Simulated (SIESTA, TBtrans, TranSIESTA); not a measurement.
# Green-function transport: Sn chain with one Pt atom in line (relaxed at zero bias, lead layers held), part 5 of 6

How does Sn chain with one Pt atom in line (relaxed at zero bias, lead layers held) carry current as the voltage rises? The current runs along the third cell vector; the first and last atoms are layers of the leads.

SIESTA 5.4.2, TranSIESTA 5.4.2 and TBtrans 5.4.2; PBE, numerical atomic orbitals (DZP), PseudoDojo norm-conserving files converted to PSML; Green functions with half-infinite leads (the session's first sound run).

So far, transmission at the Fermi level: step 5 (transmission at zero bias, case first run) 2.15; step 7 (bias 0.3 V) 2.15; step 9 (bias 0.6 V) 2.13; step 11 (bias 0.9 V) 1.64; step 12 (bias 1.2 V) 1.28.

### Step 15. Transmission and current under bias, case bias reversed, bias -0.3 V

This step: PBE, numerical atomic orbitals (DZP), PseudoDojo norm-conserving files converted to PSML; open system by non-equilibrium Green functions (TBtrans 5.4.2).

The input, TBT.fdf:

```
TS.Voltage -0.3 eV
%block TBT.k
  1 0 0 0.0
  0 1 0 0.0
  0 0 1 0.0
%endblock TBT.k
%block TBT.Contour.line
  from -2.0125 eV to 2.0125 eV
  delta 0.025 eV
  method mid-rule
%endblock TBT.Contour.line
TBT.T.Bulk true
TBT.DOS.Gf true
TBT.T.Eig 3
TBT.Elecs.Eta 0.0001 eV
TBT.DOS.A true
TBT.Current.Orb true
%include DEV.fdf
```

The run is started by

```
$ OMP_NUM_THREADS=1 mpirun -n 4 tbtrans TBT.fdf > reverse.tbt-0.3.out
```

Log:

```text
[set-up: chosen lines alone; mixer, timer, moment and ruler lines and repeats of a warning are left out throughout]
                           *  WELCOME TO TBtrans  *
reinit: Reading from file TBT.fdf
reinit: System Label: DEV
tbt: Number of transport k-points = 1
tbt: Electronic temperature (reference)             =  300.0000 K
tbt: Voltage                                        =   -0.3000 Volts
tbt:           >> Electrodes <<
tbt: >> Left
tbt:   Chemical shift                               =   -0.150000 eV
tbt:   Electronic temperature                       =  300.000000 K
[...]
tbt:   Chemical shift                               =    0.150000 eV
tbt:   Electronic temperature                       =  300.000000 K
tbt:   Electrode self-energy imaginary Eta          =  0.1000E-03 eV
ts:              >> TBtrans contour <<
 Left principal cell is perfect!
 Right principal cell is perfect!
Region (5): [A]-device
  [ 4 -- 8 ]
  [ 1 -- 3 ]
  [ 4 -- 5 ]
  [ 9 -- 11 ]
  [ 7 -- 8 ]
Region (3): [TRI] device region
tbt: [memory] sum of electrode and sparse: 859.832 kB
tbt: Estimated file size of DEV.TBT.nc: 4.458 MB
[...]
Currents (ensure entire Fermi function window):
Left -> Right, V [V] / I [A]: -.300000     V / -.248244E-04 A
Left -> Right, V [V] / P [W]: -.300000     V / -.376558E-05 W
```

Elapsed: 1.4 s, on 4 MPI ranks of Arm Neoverse V2, shared host; peak memory 0.21 GiB.

One spin; bias -0.3 V. Table of transmission by energy, zero at the mean Fermi level:

energy (eV), transmission and a bar:
```
   -2.000       0.99 #############
   -1.900       0.99 #############
   -1.800       0.99 #############
   -1.700       0.99 #############
   -1.600       0.99 #############
   -1.500       0.99 #############
   -1.400       1.00 #############
   -1.300       1.00 ##############
   -1.200       1.00 ##############
   -1.100       0.99 #############
   -1.000       0.93 #############
   -0.900       0.74 ##########
   -0.800       0.28 ####
   -0.700       0.00 
   -0.600       0.63 #########
   -0.500       1.20 ################
   -0.400       1.59 ######################
   -0.300       1.85 #########################
   -0.200       2.01 ###########################
   -0.100       2.10 ############################
    0.000       2.15 #############################
    0.100       2.17 #############################
    0.200       2.17 #############################
    0.300       2.16 #############################
    0.400       2.14 #############################
    0.500       2.12 #############################
    0.600       2.10 #############################
    0.700       2.09 ############################
    0.800       2.08 ############################
    0.900       2.07 ############################
    1.000       2.07 ############################
    1.100       2.07 ############################
    1.200       2.08 ############################
    1.300       2.10 ############################
    1.400       2.11 #############################
    1.500       2.13 #############################
    1.600       2.15 #############################
    1.700       2.17 #############################
    1.800       2.19 ##############################
    1.900       2.20 ##############################
    2.000       2.21 ##############################
```

The current is -49.6 μA for both spins, so I/V is 2.14 G0. TBtrans prints one spin, half of that. By hand: Landauer's sum over the window from -0.15 to 0.15 eV: T at five even points is 2.06, 2.12, 2.15, 2.17, 2.17, Simpson's rule gives a mean of 2.14, and I ≈ 77.48 µS × 2.14 × -0.3 V = -49.7 μA, with sharp Fermi edges.

### Step 16. Transmission and current under bias, case bias reversed, bias -0.6 V

The self-consistent run for this step, of the same form as before, is left out; it ended after 16 cycles with 0.020 electron out of balance.

TBT.fdf, as its differences from that of step 15:

```diff
@@ -1,2 +1,2 @@
-TS.Voltage -0.3 eV
+TS.Voltage -0.6 eV
 %block TBT.k
```

The run is started by

```
$ OMP_NUM_THREADS=1 mpirun -n 4 tbtrans TBT.fdf > reverse.tbt-0.6.out
```

Log:

```text
[set-up: chosen lines alone; mixer, timer, moment and ruler lines and repeats of a warning are left out throughout]
                           *  WELCOME TO TBtrans  *
reinit: Reading from file TBT.fdf
reinit: System Label: DEV
tbt: Number of transport k-points = 1
tbt: Electronic temperature (reference)             =  300.0000 K
tbt: Voltage                                        =   -0.6000 Volts
tbt:           >> Electrodes <<
tbt: >> Left
tbt:   Chemical shift                               =   -0.300000 eV
tbt:   Electronic temperature                       =  300.000000 K
[...]
tbt:   Chemical shift                               =    0.300000 eV
tbt:   Electronic temperature                       =  300.000000 K
tbt:   Electrode self-energy imaginary Eta          =  0.1000E-03 eV
ts:              >> TBtrans contour <<
 Left principal cell is perfect!
 Right principal cell is perfect!
Region (5): [A]-device
  [ 4 -- 8 ]
  [ 1 -- 3 ]
  [ 4 -- 5 ]
  [ 9 -- 11 ]
  [ 7 -- 8 ]
Region (3): [TRI] device region
tbt: [memory] sum of electrode and sparse: 859.832 kB
tbt: Estimated file size of DEV.TBT.nc: 4.458 MB
[...]
Currents (ensure entire Fermi function window):
Left -> Right, V [V] / I [A]: -.600000     V / -.489284E-04 A
Left -> Right, V [V] / P [W]: -.600000     V / -.147516E-04 W
```

It took 1.4 s on 4 MPI ranks; peak memory 0.21 GiB.

One spin; bias -0.6 V. Transmission against energy, zero at the mean Fermi level:

| energy (eV) | transmission |
| --- | --- |
| -2.000 | 0.990 |
| -1.900 | 0.989 |
| -1.800 | 0.989 |
| -1.700 | 0.990 |
| -1.600 | 0.992 |
| -1.500 | 0.995 |
| -1.400 | 0.998 |
| -1.300 | 0.999 |
| -1.200 | 0.993 |
| -1.100 | 0.960 |
| -1.000 | 0.843 |
| -0.900 | 0.489 |
| -0.800 | 0.0300 |
| -0.700 | 0.108 |
| -0.600 | 0.334 |
| -0.500 | 1.16 |
| -0.400 | 1.89 |
| -0.300 | 2.02 |
| -0.200 | 2.09 |
| -0.100 | 2.12 |
| 0.000 | 2.13 |
| 0.100 | 2.13 |
| 0.200 | 2.11 |
| 0.300 | 2.10 |
| 0.400 | 2.08 |
| 0.500 | 2.07 |
| 0.600 | 2.06 |
| 0.700 | 2.05 |
| 0.800 | 2.05 |
| 0.900 | 2.06 |
| 1.000 | 2.07 |
| 1.100 | 2.08 |
| 1.200 | 2.10 |
| 1.300 | 2.12 |
| 1.400 | 2.14 |
| 1.500 | 2.17 |
| 1.600 | 2.19 |
| 1.700 | 2.21 |
| 1.800 | 2.22 |
| 1.900 | 2.24 |
| 2.000 | 2.24 |

The current is -97.9 μA for both spins, so I/V is 2.10 G0. TBtrans prints one spin, half of that. By hand: Landauer's sum over the window from -0.3 to 0.3 eV: T at five even points is 2.02, 2.11, 2.13, 2.12, 2.10, Simpson's rule gives a mean of 2.11, and I ≈ 77.48 µS × 2.11 × -0.6 V = -97.9 μA, with sharp Fermi edges.

### Step 17. Self-consistent junction under bias, case bias reversed, bias -0.9 V

This step: PBE, numerical atomic orbitals (DZP), PseudoDojo norm-conserving files converted to PSML; open system by non-equilibrium Green functions (TranSIESTA 5.4.2).

The bias moves on to -0.9 V from the last converged density.

The input, DEV.fdf:

```
SystemLabel DEV
NumberOfAtoms 11
NumberOfSpecies 2
%block ChemicalSpeciesLabel
  1 50 Sn
  2 78 Pt
%endblock ChemicalSpeciesLabel
LatticeConstant 1.0 Ang
%block LatticeVectors
  9.000000 0.000000 0.000000
  0.000000 9.000000 0.000000
  0.000000 0.000000 29.842400
%endblock LatticeVectors
AtomicCoordinatesFormat Ang
%block AtomicCoordinatesAndAtomicSpecies
  4.500000 4.500000 1.375000 1
  4.500000 4.500000 4.125000 1
  4.500000 4.500000 6.875000 1
  4.500000 4.500000 9.658885 1
  4.500000 4.500000 12.412660 1
  4.500000 4.500000 14.921199 2
  4.500000 4.500000 17.429739 1
  4.500000 4.500000 20.183516 1
  4.500000 4.500000 22.967400 1
  4.500000 4.500000 25.717400 1
  4.500000 4.500000 28.467400 1
%endblock AtomicCoordinatesAndAtomicSpecies
XC.Functional GGA
XC.Authors PBE
PAO.BasisSize DZP
PAO.EnergyShift 0.01 Ry
PAO.SplitNorm 0.15
Mesh.Cutoff 300 Ry
ElectronicTemperature 300 K
Spin non-polarized
MaxSCFIterations 120
SCF.MustConverge true
SCF.DM.Tolerance 0.002
SCF.H.Tolerance 0.03 eV
TS.SCF.DM.Tolerance 0.0001
TS.SCF.H.Tolerance 3.675e-04 Ry
SCF.Mixer.Method Pulay
SCF.Mixer.Weight 0.1
SCF.Mixer.History 4
WriteMullikenPop 1
%block kgrid.MonkhorstPack
  1 0 0 0.0
  0 1 0 0.0
  0 0 6 0.0
%endblock kgrid.MonkhorstPack
%block TS.Elecs
  Left
  Right
%endblock TS.Elecs
%block TS.Elec.Left
  HS ELEC.TSHS
  DM-init bulk
  chemical-potential Left
  semi-inf-direction -A3
  electrode-position 1
  bulk true
  Eta 0.0001 eV
  Out-of-core true
  tbt.Out-of-core false
%endblock TS.Elec.Left
%block TS.Elec.Right
  HS ELEC.TSHS
  DM-init bulk
  chemical-potential Right
  semi-inf-direction +A3
  electrode-position end -1
  bulk true
  Eta 0.0001 eV
  Out-of-core true
  tbt.Out-of-core false
%endblock TS.Elec.Right
%block TS.ChemPots
  Left
  Right
%endblock TS.ChemPots
%block TS.ChemPot.Left
  mu V/2
  contour.eq
    begin
      C-Left
      T-Left
    end
%endblock TS.ChemPot.Left
%block TS.Contour.C-Left
  part circle
  from -120.0 eV + V/2 to -10 kT + V/2
  points 40
  method g-legendre
%endblock TS.Contour.C-Left
%block TS.Contour.T-Left
  part tail
  from prev to inf
  points 10
  method g-fermi
%endblock TS.Contour.T-Left
%block TS.ChemPot.Right
  mu -V/2
  contour.eq
    begin
      C-Right
      T-Right
    end
%endblock TS.ChemPot.Right
%block TS.Contour.C-Right
  part circle
  from -120.0 eV - V/2 to -10 kT - V/2
  points 40
  method g-legendre
%endblock TS.Contour.C-Right
%block TS.Contour.T-Right
  part tail
  from prev to inf
  points 10
  method g-fermi
%endblock TS.Contour.T-Right
TS.Elecs.Neglect.Principal true
TS.Contours.Eq.Pole 2.5 eV
%block TS.Contours.nEq
  neq
%endblock TS.Contours.nEq
%block TS.Contour.nEq.neq
  part line
  from -|V|/2 - 5 kT to |V|/2 + 5 kT
  delta 0.02 eV
  method mid-rule
%endblock TS.Contour.nEq.neq
SaveElectrostaticPotential true
DM.UseSaveDM true
SolutionMethod transiesta
TS.Voltage -0.9 eV
TS.SCF.dQ.Converge false
TS.Contours.nEq.Eta 0.005 eV
```

The run is started by

```
$ OMP_NUM_THREADS=1 mpirun -n 4 siesta DEV.fdf > reverse.scf-0.9.out
```

Log:

```text
[...]
initatomlists: Number of atoms, orbitals, and projectors:     11   199   212
siesta: k-grid: Number of k-points = 4
ts: Voltage                                         =   -0.9000 Volts
Attempting to read DM, EDM from TSDE file... Succeeded...
InitMesh: MESH = 96 x 96 x 320 = 2949120
[...]
iscf     Eharris(eV)        E_KS(eV)     FreeEng(eV)     dDmax    Ef(eV) dHmax(eV)
[...]
ts-scf:   25   -28991.315705   -28991.313270   -28991.313270  0.000206 -4.133352  0.006417
ts-q:    73.035    40.954     1.054    40.954     0.880 -0.773E-01
[...]
ts-q:    73.035    40.954     1.054    40.954     0.880 -0.764E-01
ts-scf:   28   -28991.314174   -28991.312216   -28991.312216  0.000078 -4.133352  0.003879
[...]
SCF Convergence by DM+H criterion
max |DM_out - DM_in|         :     0.0000780367
max |H_out - H_in|      (eV) :     0.0038785462
     Q(TS) - Q(dev)          :    -0.0763954884
SCF cycle converged after 28 iterations
Total charge                  [Q]  :    157.92360
Excess charge                [dQ]  : -7.63955E-02
siesta:         Total =  -24967.693536
siesta:         Fermi =      -4.133352
dhscf: Vacuum level (max, mean) =    0.459360   -0.057953 eV
Job completed
```

The job ended after 24 s (4 MPI ranks; peak memory 1.2 GiB).

Electrostatic, mean over the points within 1.5 Å of the atoms' projections. The potential energy less that at 0 V, bias -0.9 V by z:

| z (Å) | potential energy less that at 0 V, bias -0.9 V (eV) |
| --- | --- |
| 0 | -0.450 |
| 1 | -0.423 |
| 2 | -0.402 |
| 3 | -0.387 |
| 4 | -0.380 |
| 5 | -0.383 |
| 6 | -0.406 |
| 7 | -0.455 |
| 8 | -0.435 |
| 9 | -0.369 |
| 10 | -0.347 |
| 11 | -0.362 |
| 12 | -0.349 |
| 13 | -0.251 |
| 14 | -0.189 |
| 15 | -0.264 |
| 16 | -0.0703 |
| 17 | 0.0717 |
| 18 | 0.178 |
| 19 | -0.0211 |
| 20 | -0.328 |
| 21 | -0.209 |
| 22 | 0.262 |
| 23 | 0.398 |
| 24 | 0.297 |
| 25 | 0.291 |
| 26 | 0.319 |
| 27 | 0.356 |
| 28 | 0.393 |
| 29 | 0.427 |

The open region is not held to a fixed charge; it ends 0.076 electron under neutrality, which can shift levels. Over a third of the bias falls in the electrode layers or within 2 Å of them; a longer scattering region was not tried.

### Step 18. Transmission and current under bias, case bias reversed, bias -0.9 V

This step: PBE, numerical atomic orbitals (DZP), PseudoDojo norm-conserving files converted to PSML; open system by non-equilibrium Green functions (TBtrans 5.4.2).

TBT.fdf, as its differences from that of step 16:

```diff
@@ -1,2 +1,2 @@
-TS.Voltage -0.6 eV
+TS.Voltage -0.9 eV
 %block TBT.k
```

The run is started by

```
$ OMP_NUM_THREADS=1 mpirun -n 4 tbtrans TBT.fdf > reverse.tbt-0.9.out
```

Log:

```text
[set-up: chosen lines alone; mixer, timer, moment and ruler lines and repeats of a warning are left out throughout]
                           *  WELCOME TO TBtrans  *
reinit: Reading from file TBT.fdf
reinit: System Label: DEV
tbt: Number of transport k-points = 1
tbt: Electronic temperature (reference)             =  300.0000 K
tbt: Voltage                                        =   -0.9000 Volts
tbt:           >> Electrodes <<
tbt: >> Left
tbt:   Chemical shift                               =   -0.450000 eV
tbt:   Electronic temperature                       =  300.000000 K
[...]
tbt:   Chemical shift                               =    0.450000 eV
tbt:   Electronic temperature                       =  300.000000 K
tbt:   Electrode self-energy imaginary Eta          =  0.1000E-03 eV
ts:              >> TBtrans contour <<
 Left principal cell is perfect!
 Right principal cell is perfect!
Region (5): [A]-device
  [ 4 -- 8 ]
  [ 1 -- 3 ]
  [ 4 -- 5 ]
  [ 9 -- 11 ]
  [ 7 -- 8 ]
Region (3): [TRI] device region
tbt: [memory] sum of electrode and sparse: 859.832 kB
tbt: Estimated file size of DEV.TBT.nc: 4.458 MB
[...]
Currents (ensure entire Fermi function window):
Left -> Right, V [V] / I [A]: -.900000     V / -.532289E-04 A
Left -> Right, V [V] / P [W]: -.900000     V / -.263830E-04 W
```

Wall time 1.4 s (4 MPI ranks); peak memory 0.21 GiB.

One spin; bias -0.9 V. The transmission by energy, zero at the mean Fermi level:

energy (eV), transmission and a bar:
```
   -2.000       0.98 ############
   -1.900       0.98 ############
   -1.800       0.98 ############
   -1.700       0.99 ############
   -1.600       0.99 ############
   -1.500       1.00 #############
   -1.400       1.00 #############
   -1.300       0.99 ############
   -1.200       0.95 ############
   -1.100       0.79 ##########
   -1.000       0.36 ####
   -0.900       0.00 
   -0.800       0.17 ##
   -0.700       0.37 #####
   -0.600       0.50 ######
   -0.500       0.58 #######
   -0.400       0.63 ########
   -0.300       1.41 ##################
   -0.200       1.55 ###################
   -0.100       1.60 ####################
    0.000       1.64 #####################
    0.100       1.67 #####################
    0.200       1.70 #####################
    0.300       1.75 ######################
    0.400       1.79 #######################
    0.500       1.85 #######################
    0.600       1.91 ########################
    0.700       1.98 #########################
    0.800       2.05 ##########################
    0.900       2.12 ###########################
    1.000       2.19 ############################
    1.100       2.25 ############################
    1.200       2.31 #############################
    1.300       2.35 #############################
    1.400       2.37 ##############################
    1.500       2.38 ##############################
    1.550       2.39 ##############################
    1.600       2.39 ##############################
    1.700       2.38 ##############################
    1.800       2.36 ##############################
    1.900       2.33 #############################
    2.000       2.29 #############################
```

The current is -106 μA for both spins, so I/V is 1.53 G0. TBtrans prints one spin, half of that. By hand: Landauer's sum over the window from -0.45 to 0.45 eV: T at five even points is 0.613, 1.53, 1.64, 1.71, 1.82, Simpson's rule gives a mean of 1.56, and I ≈ 77.48 µS × 1.56 × -0.9 V = -109 μA, with sharp Fermi edges.

### Step 19. Side by side

Results by setting:

| bias (V) | current (A, both spins) |
| --- | --- |
| -0.9 | -1.06e-4 |
| -0.6 | -9.79e-5 |
| -0.3 | -4.96e-5 |
| 0.3 | 4.96e-5 |
| 0.6 | 9.79e-5 |
| 0.9 | 1.06e-4 |
| 1.2 | 1.11e-4 |

The runs together. Table of transmission by energy, zero at the mean Fermi level:

| energy (eV) | -0.9 | -0.6 | -0.3 | 0.6 | 0.9 | 1.2 |
| --- | --- | --- | --- | --- | --- | --- |
| -2.000 | 0.979 | 0.990 | 0.988 | 0.990 | 0.979 | 0.925 |
| -1.800 | 0.985 | 0.989 | 0.987 | 0.989 | 0.985 | 0.971 |
| -1.600 | 0.992 | 0.992 | 0.990 | 0.992 | 0.992 | 0.991 |
| -1.400 | 0.998 | 0.998 | 0.997 | 0.998 | 0.998 | 0.986 |
| -1.200 | 0.949 | 0.993 | 0.999 | 0.993 | 0.949 | 0.672 |
| -1.000 | 0.358 | 0.843 | 0.931 | 0.844 | 0.358 | 0.0350 |
| -0.800 | 0.167 | 0.0300 | 0.282 | 0.0301 | 0.167 | 0.421 |
| -0.600 | 0.501 | 0.334 | 0.629 | 0.334 | 0.501 | 0.589 |
| -0.400 | 0.631 | 1.89 | 1.59 | 1.89 | 0.631 | 0.657 |
| -0.200 | 1.55 | 2.09 | 2.01 | 2.09 | 1.55 | 0.821 |
| 0.000 | 1.64 | 2.13 | 2.15 | 2.13 | 1.64 | 1.28 |
| 0.200 | 1.70 | 2.11 | 2.17 | 2.11 | 1.70 | 1.47 |
| 0.400 | 1.79 | 2.08 | 2.14 | 2.08 | 1.79 | 1.68 |
| 0.600 | 1.91 | 2.06 | 2.10 | 2.06 | 1.91 | 1.93 |
| 0.800 | 2.05 | 2.05 | 2.08 | 2.05 | 2.05 | 2.19 |
| 1.000 | 2.19 | 2.07 | 2.07 | 2.07 | 2.19 | 2.41 |
| 1.200 | 2.31 | 2.10 | 2.08 | 2.10 | 2.31 | 2.51 |
| 1.400 | 2.37 | 2.14 | 2.11 | 2.14 | 2.37 | 2.51 |
| 1.550 | 2.39 | 2.18 | 2.14 | 2.18 | 2.39 | 2.45 |
| 1.600 | 2.39 | 2.19 | 2.15 | 2.19 | 2.39 | 2.43 |
| 1.800 | 2.36 | 2.22 | 2.19 | 2.22 | 2.36 | 2.30 |
| 2.000 | 2.29 | 2.24 | 2.21 | 2.24 | 2.29 | 2.14 |

### Step 20. The I-V curve, case bias reversed

This step: PBE, numerical atomic orbitals (DZP), PseudoDojo norm-conserving files converted to PSML; open system by non-equilibrium Green functions (SIESTA post-processed).

Table of current through one cell, both spins by bias:

| bias (V) | self-consistent (μA) | from the zero-bias transmission (μA) |
| --- | --- | --- |
| 0.000 | 0 | 0 |
| -0.300 | -49.6 | -49.7 |
| -0.600 | -97.9 | -97.4 |
| -0.900 | -106 | -141 |

[end of part 5 of 6]

[Logs are printed without paths, hosts, clocks, repeated set-up lines and the standing remarks that a program may print on its own settings, such as how far it seeks lower states.]

[Hosts, paths, dates, database ids (printed as entryN), source tags and the programs' standing remarks are cut or masked in the printed files.]

[The hand estimate by Mott's formula is printed only where it lies within 25 % of the full integral.]
